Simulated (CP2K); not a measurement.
# Inner-shell spectrum of 2-carboxythiophene

Wanted: line positions and strengths at the C K edge of 2-carboxythiophene.

Program: CP2K 2026.2. Level of theory: linear-response TDDFT with core-valence separation, all-electron GAPW. Results are calculated unless marked as measured.

### 1. The structure

Bond lengths: O1–C2 1.223 Å, C2–O3 1.354 Å, C2–C4 1.444 Å, C4–C5 1.384 Å, C5–C6 1.426 Å, C6–C7 1.376 Å, C4–S8 1.715 Å, C7–S8 1.710 Å, O3–H9 0.979 Å, C5–H10 1.084 Å, C6–H11 1.083 Å, C7–H12 1.082 Å. Angles: O1–C2–O3 119.4°, O1–C2–C4 129.1°, O3–C2–C4 111.5°, C2–O3–H9 102.7°, C2–C4–C5 129.5°, C2–C4–S8 119.4°, C5–C4–S8 111.1°, C4–C5–C6 112.6°, C4–C5–H10 123.2°, C6–C5–H10 124.2°, C5–C6–C7 111.9°, C5–C6–H11 124.7°, C7–C6–H11 123.5°, C6–C7–S8 112.0°.

### 2. Geometry

The start structure is a rough guess, built from the bonding pattern.

Input file run.inp:

```
&GLOBAL
  PROJECT mol
  RUN_TYPE GEO_OPT
  PRINT_LEVEL LOW
  PREFERRED_DIAG_LIBRARY SCALAPACK
&END GLOBAL
&MOTION
  &GEO_OPT
    OPTIMIZER BFGS
    MAX_ITER 60
    MAX_FORCE 6.0E-4
    MAX_DR 6.0E-3
    RMS_DR 3.0E-3
  &END GEO_OPT
&END MOTION
&FORCE_EVAL
  &DFT
    BASIS_SET_FILE_NAME BASIS_MOLOPT_UZH
    POTENTIAL_FILE_NAME POTENTIAL_UZH
    CHARGE 0
    &MGRID
      CUTOFF 320
      REL_CUTOFF 40
    &END MGRID
    &SCF
      EPS_SCF 1.0E-6
      MAX_SCF 60
    &END SCF
    &XC
      &XC_FUNCTIONAL PBE
      &END XC_FUNCTIONAL
    &END XC
  &END DFT
  &SUBSYS
    &CELL
      ABC 14 14 14
      PERIODIC XYZ
    &END CELL
    &TOPOLOGY
      &CENTER_COORDINATES
      &END CENTER_COORDINATES
    &END TOPOLOGY
    &COORD
      O     2.334200   -1.235400    1.134100
      C     1.754700   -0.491300    0.355900
      O     2.473800    0.225000   -0.540100
      C     0.340300   -0.233700    0.226200
      C    -0.324000    0.605900   -0.650600
      C    -1.737200    0.585200   -0.464600
      C    -2.108800   -0.269200    0.548300
      S    -0.760600   -1.037900    1.265900
      H     3.394200   -0.043500   -0.341100
      H     0.184600    1.209100   -1.394000
      H    -2.443500    1.167300   -1.044200
      H    -3.107800   -0.481400    0.904200
    &END COORD
    &KIND O
      BASIS_SET TZV2P-MOLOPT-PBE-GTH-q6
      POTENTIAL GTH-PBE-q6
    &END KIND
    &KIND C
      BASIS_SET TZV2P-MOLOPT-PBE-GTH-q4
      POTENTIAL GTH-PBE-q4
    &END KIND
    &KIND S
      BASIS_SET TZV2P-MOLOPT-PBE-GTH-q6
      POTENTIAL GTH-PBE-q6
    &END KIND
    &KIND H
      BASIS_SET TZV2P-MOLOPT-PBE-GTH-q1
      POTENTIAL GTH-PBE-q1
    &END KIND
  &END SUBSYS
&END FORCE_EVAL
```

Started as:

```
$ OMP_NUM_THREADS=2 cp2k.psmp -i run.inp -o run.out
```

Numbers of over 12 decimals in the logs are rounded to 6 here.

The log of the run:

```text
 [... set-up and first SCF ...]
    21 DIIS/Diag.  0.13E-05    2.0     0.00000080       -73.0733040246 -8.53E-14
  *** SCF run converged in    21 steps ***
  Electronic density on regular grids:        -41.9999999984        0.0000000016
  Core density on regular grids:               41.9999999972       -0.0000000028
  Total charge density on r-space grids:       -0.0000000012
  Total charge density g-space grids:          -0.0000000012
  Overlap energy of the core charge distribution:               2.35792e-06
[...]
Total charge density on r-space grids:        0.0000000394
  Total charge density g-space grids:           0.0000000394
  Overlap energy of the core charge distribution:               2.12983e-06
  Self energy of the core charge distribution:               -179.540067
  Core Hamiltonian energy:                                     51.805405
  Hartree energy:                                              73.993451
  Exchange-correlation energy:                                -19.334539
  Total energy:                                               -73.075747
 ENERGY| Total FORCE_EVAL ( QS ) energy [hartree]            -73.075747
```

It took 6.5 min on 2 threads of Arm Neoverse V1, shared host; peak memory 1.6 GiB.

The optimisation converged. Bond lengths (Å): O1–C2 1.227, C2–O3 1.381, C2–C4 1.463, C4–C5 1.386, C4–S8 1.729, C5–C6 1.415, C6–C7 1.383, C7–S8 1.710, O–H 0.979, C–H 1.086.

### 3. C K edge, PBEh(45%), aug-cc-pVDZ

One atom of each bonding pattern is excited: C2 (bonded to C and 2 O), C4 (bonded to 2 C and S), C5 (bonded to 2 C and H), C6 (bonded to 2 C and H) and C7 (bonded to C, S and H).

Input file run.inp:

```
&GLOBAL
  PROJECT mol
  RUN_TYPE ENERGY
  PRINT_LEVEL LOW
  PREFERRED_DIAG_LIBRARY SCALAPACK
&END GLOBAL
&FORCE_EVAL
  &DFT
    BASIS_SET_FILE_NAME EMSL_BASIS_SETS
    POTENTIAL_FILE_NAME POTENTIAL
    AUTO_BASIS RI_XAS MEDIUM
    CHARGE 0
    &MGRID
      CUTOFF 300
      REL_CUTOFF 50
      NGRIDS 5
    &END MGRID
    &QS
      METHOD GAPW
    &END QS
    &POISSON
      PERIODIC NONE
      PSOLVER WAVELET
    &END POISSON
    &SCF
      SCF_GUESS ATOMIC
      EPS_SCF 1.0E-07
      MAX_SCF 60
    &END SCF
    &XC
      &XC_FUNCTIONAL
        &HYB_GGA_XC_PBEH
          _BETA 0.45
        &END HYB_GGA_XC_PBEH
      &END XC_FUNCTIONAL
      &HF
        FRACTION 0.45
        &MEMORY
          MAX_MEMORY 4800
        &END MEMORY
      &END HF
    &END XC
    &XAS_TDP
      &DONOR_STATES
        DEFINE_EXCITED BY_INDEX
        ATOM_LIST 2 4 5 6 7
        STATE_TYPES 1s 1s 1s 1s 1s
        N_SEARCH 12
        LOCALIZE
      &END DONOR_STATES
      TAMM_DANCOFF T
      N_EXCITED 30
      GRID C 150 200
      &KERNEL
        RI_REGION 3
        &XC_FUNCTIONAL
          &HYB_GGA_XC_PBEH
            _BETA 0.45
          &END HYB_GGA_XC_PBEH
        &END XC_FUNCTIONAL
        &EXACT_EXCHANGE
          FRACTION 0.45
        &END EXACT_EXCHANGE
      &END KERNEL
    &END XAS_TDP
    &LOCALIZE
    &END LOCALIZE
  &END DFT
  &SUBSYS
    &CELL
      ABC 15 15 15
      PERIODIC NONE
    &END CELL
    &TOPOLOGY
      &CENTER_COORDINATES
      &END CENTER_COORDINATES
    &END TOPOLOGY
    &COORD
      O     2.267451   -1.246811    1.170780
      C     1.768765   -0.483831    0.348778
      O     2.522869    0.227971   -0.563065
      C     0.335620   -0.222120    0.215823
      C    -0.342884    0.613103   -0.658454
      C    -1.743313    0.580314   -0.460692
      C    -2.105342   -0.280024    0.559730
      S    -0.754674   -1.044496    1.276590
      H     3.448842   -0.025542   -0.370425
      H     0.167470    1.218077   -1.403810
      H    -2.459120    1.161065   -1.038122
      H    -3.105685   -0.497707    0.922867
    &END COORD
    &KIND O
      BASIS_SET aug-cc-pVDZ
      POTENTIAL ALL
    &END KIND
    &KIND C
      BASIS_SET aug-cc-pVDZ
      POTENTIAL ALL
    &END KIND
    &KIND S
      BASIS_SET aug-cc-pVDZ
      POTENTIAL ALL
    &END KIND
    &KIND H
      BASIS_SET aug-cc-pVDZ
      POTENTIAL ALL
    &END KIND
  &END SUBSYS
&END FORCE_EVAL
```

The log of the run:

```text
[banner, memory and clock lines left out]
 [... set-up lines ...]
 [... banner ...]
 TOTAL NUMBERS AND MAXIMUM NUMBERS
  Total number of            - Atomic kinds:                                   4
                             - Atoms:                                         12
                             - Shell sets:                                    84
                             - Shells:                                        94
                             - Primitive Cartesian functions:                171
                             - Cartesian basis functions:                    240
                             - Spherical basis functions:                    224
  Maximum angular momentum of the orbital basis functions:                     2
 SCF PARAMETERS         Density guess:                                    ATOMIC
                        max_scf:                                              60
                        max_scf_history:                                       0
                        max_diis:                                              4
                        eps_scf:                                        1.00E-07
                        eps_scf_history:                                0.00E+00
                        eps_diis:                                       1.00E-01
                        eps_eigval:                                     1.00E-05
                        level_shift [a.u.]:                             0.000000
                        Mixing method:                           DIRECT_P_MIXING
                        No outer SCF
 Extrapolation method: initial_guess
 Number of electrons:                                                         66
 Number of occupied orbitals:                                                 33
 Number of molecular orbitals:                                                33
 Number of orbital functions:                                                224
 Number of independent orbital functions:                                    224
 SCF WAVEFUNCTION OPTIMIZATION
  Step     Update method      Time    Convergence         Total energy    Change
     1 P_Mix/Diag. 0.40E+00   30.7     1.87713493      -743.4511522369 -7.43E+02
     2 P_Mix/Diag. 0.40E+00    5.6     1.15729917      -742.2726491506  1.18E+00
     3 P_Mix/Diag. 0.40E+00    5.5     0.67626447      -741.7292829760  5.43E-01
     4 P_Mix/Diag. 0.40E+00    5.5     0.38989538      -741.4646303648  2.65E-01
     5 P_Mix/Diag. 0.40E+00    5.4     0.22360069      -741.3286279470  1.36E-01
     6 P_Mix/Diag. 0.40E+00    5.5     0.12726639      -741.2555039999  7.31E-02
     7 P_Mix/Diag. 0.40E+00    5.4     0.07664969      -741.2147978994  4.07E-02
     8 DIIS/Diag.  0.19E-02    5.5     0.05956161      -741.1915660857  2.32E-02
     9 DIIS/Diag.  0.33E-03    5.5     0.00172210      -741.1585616036  3.30E-02
    10 DIIS/Diag.  0.65E-03    5.4     0.00194957      -741.1585592923  2.31E-06
    11 DIIS/Diag.  0.10E-03    5.5     0.00067569      -741.1585622444 -2.95E-06
    12 DIIS/Diag.  0.17E-04    5.5     0.00004910      -741.1585623390 -9.46E-08
    13 DIIS/Diag.  0.85E-05    5.5     0.00001331      -741.1585623404 -1.43E-09
    14 DIIS/Diag.  0.47E-05    5.5     0.00000596      -741.1585623406 -1.83E-10
    15 DIIS/Diag.  0.14E-05    5.4     0.00000408      -741.1585623406 -4.98E-11
    16 DIIS/Diag.  0.41E-06    5.4     0.00000086      -741.1585623407 -6.59E-12
    17 DIIS/Diag.  0.53E-06    5.5     0.00000025      -741.1585623407 -7.96E-13
    18 DIIS/Diag.  0.28E-06    5.5     0.00000014      -741.1585623407  2.27E-13
    19 DIIS/Diag.  0.11E-06    5.5     0.00000008      -741.1585623407 -6.82E-13
  *** SCF run converged in    19 steps ***
  Electronic density on regular grids:        -46.0804801388       19.9195198612
  Core density on regular grids:               66.0000000000       -0.0000000000
  Hard and soft densities (Lebedev):         -291.2895727222     -271.3700526021
  Total Rho_soft + Rho1_hard - Rho1_soft      -66.0000002589
  Total charge density (r-space):              -0.0000002589
  Total Rho_soft + Rho0_soft (g-space):        -0.0000001755
  Overlap energy of the core charge distribution:               8.46172e-06
  Self energy of the core charge distribution:               -468.969362
  Core Hamiltonian energy:                                   -276.261175
  Hartree energy:                                             149.665103
  Exchange-correlation energy:                                -13.460542
  Hartree-Fock Exchange energy:                               -30.949263
  GAPW| Exc from hard and soft atomic rho1:                   -26.570932
  GAPW| local Eh = 1 center integrals:                        -74.612400
  Total energy:                                              -741.158562
  !===========================================================================!
  !                              XAS TDP                                      !
  !    Starting TDDFPT driven X-rays absorption spectroscopy calculations     !
  !===========================================================================!
  # Create and initialize the XAS_TDP environment
 LOCALIZE| The spread relative to a set of orbitals is computed
 LOCALIZE| Orbitals to be localized: Those with index between          1 and       12
[...]
[... set-up lines ...]
  XAS_TDP| Exact Exchange Kernel: Yes
  EXACT_EXCHANGE| Scale: 0.450
  EXACT_EXCHANGE| Potential : Coulomb
  EXACT_EXCHANGE| EPS_SCREENING: 1.0E-08
  XAS_TDP| Overlap matrix occupation:  1.00
  # Localizing core orbitals for better identification
    Spread Functional     sum_in -w_i ln(|z_in|^2)    sum_in w_i(1-|z_in|^2)
                          sum_in w_i(1-|z_in|^2)/n
    Initial Spread (Berry) :                 1.6478193712        1.6450310100
                                             0.1370859175
    Localization by iterative Jacobi rotation
    Localization  for spin   1 converged in   2286 iterations
    Spread Functional     sum_in -w_i ln(|z_in|^2)    sum_in w_i(1-|z_in|^2)
                          sum_in w_i(1-|z_in|^2)/n
    Total Spread (Berry) :                   1.4060612164        1.4043164027
                                             0.1170263669
  # Diagonalize localized MOs wrt the KS matrix in the subspace of each excited
    atom for better donor state identification.
  # Assign the relevant subset of the   12  lowest energy MOs to excited atoms
                    Associated    Associated        Distance to   MO spread (Ang^2)
  Spin  MO index    atom index     atom kind    MO center (Ang)   -w_i ln(|z_ij|^2)
     1         4             2             C          7.939E-05           2.755E-02
     1         5             7             C          3.112E-05           2.756E-02
     1         6             4             C          3.020E-05           2.757E-02
     1         7             5             C          2.383E-05           2.757E-02
     1         8             6             C          1.603E-05           2.757E-02
  # Integrating the xc kernel on the atomic grids ...
      Excited atom, natoms in RI_REGION:
                 2                    8
                 4                    9
                 5                    9
                 6                    8
                 7                    7
  # Computing the RI 3-center Coulomb integrals ...
  # Computing the RI 3-center Exchange integrals for batch    1(/   3) of 2 atoms of kind: C
  # Start of calculations for donor state of type 1s for atom   5 of kind C
    The following localized MO(s) have been associated with the donor state(s)
    based on the overlap with the components of a minimal STO basis:
                                             Spin   MO index     overlap(sum)
                                                1          7          0.97639
    The next best overlap for spin 1 is 0.00000 for MO with index    1
    Mulliken population analysis retricted to the associated MO(s) yields:
                                                  Spin  MO index     charge
                                                     1         7      0.975
    Calculations done:
    First singlet XAS excitation energy (eV):                281.078725
  # Start of calculations for donor state of type 1s for atom   6 of kind C
    The following localized MO(s) have been associated with the donor state(s)
    based on the overlap with the components of a minimal STO basis:
                                             Spin   MO index     overlap(sum)
                                                1          8          0.97897
    The next best overlap for spin 1 is 0.00000 for MO with index    1
    Mulliken population analysis retricted to the associated MO(s) yields:
                                                  Spin  MO index     charge
                                                     1         8      0.977
    Calculations done:
    First singlet XAS excitation energy (eV):                281.803788
  # Computing the RI 3-center Exchange integrals for batch    2(/   3) of 1 atoms of kind: C
  # Start of calculations for donor state of type 1s for atom   7 of kind C
    The following localized MO(s) have been associated with the donor state(s)
    based on the overlap with the components of a minimal STO basis:
                                             Spin   MO index     overlap(sum)
                                                1          5          0.98292
    The next best overlap for spin 1 is 0.00000 for MO with index    1
    Mulliken population analysis retricted to the associated MO(s) yields:
                                                  Spin  MO index     charge
                                                     1         5      0.982
    Calculations done:
    First singlet XAS excitation energy (eV):                281.501592
  # Computing the RI 3-center Exchange integrals for batch    3(/   3) of 2 atoms of kind: C
  # Start of calculations for donor state of type 1s for atom   2 of kind C
    The following localized MO(s) have been associated with the donor state(s)
    based on the overlap with the components of a minimal STO basis:
                                             Spin   MO index     overlap(sum)
                                                1          4          0.99483
    The next best overlap for spin 1 is 0.00000 for MO with index    1
    Mulliken population analysis retricted to the associated MO(s) yields:
                                                  Spin  MO index     charge
                                                     1         4      0.995
    Calculations done:
    First singlet XAS excitation energy (eV):                283.485779
  # Start of calculations for donor state of type 1s for atom   4 of kind C
    The following localized MO(s) have been associated with the donor state(s)
    based on the overlap with the components of a minimal STO basis:
                                             Spin   MO index     overlap(sum)
                                                1          6          0.97980
    The next best overlap for spin 1 is 0.00000 for MO with index    1
    Mulliken population analysis retricted to the associated MO(s) yields:
                                                  Spin  MO index     charge
                                                     1         6      0.978
    Calculations done:
    First singlet XAS excitation energy (eV):                281.778700
  !===========================================================================!
  !     End of TDDFPT driven X-rays absorption spectroscopy calculations      !
  !===========================================================================!
 ENERGY| Total FORCE_EVAL ( QS ) energy [hartree]           -741.158562
```

Elapsed: 2.6 min, on 2 threads; peak memory 3 GiB.

(Continued in part 2 of 2.)

[Banner, clock and machine lines of the logs are left out without a mark of their own.]

[Logs are printed without paths, hosts, clocks, repeated set-up lines and the standing remarks that a program may print on its own settings, such as how far it seeks lower states.]

[Hosts, paths, dates, database ids (printed as entryN), source tags and the programs' standing remarks are cut or masked in the printed files.]
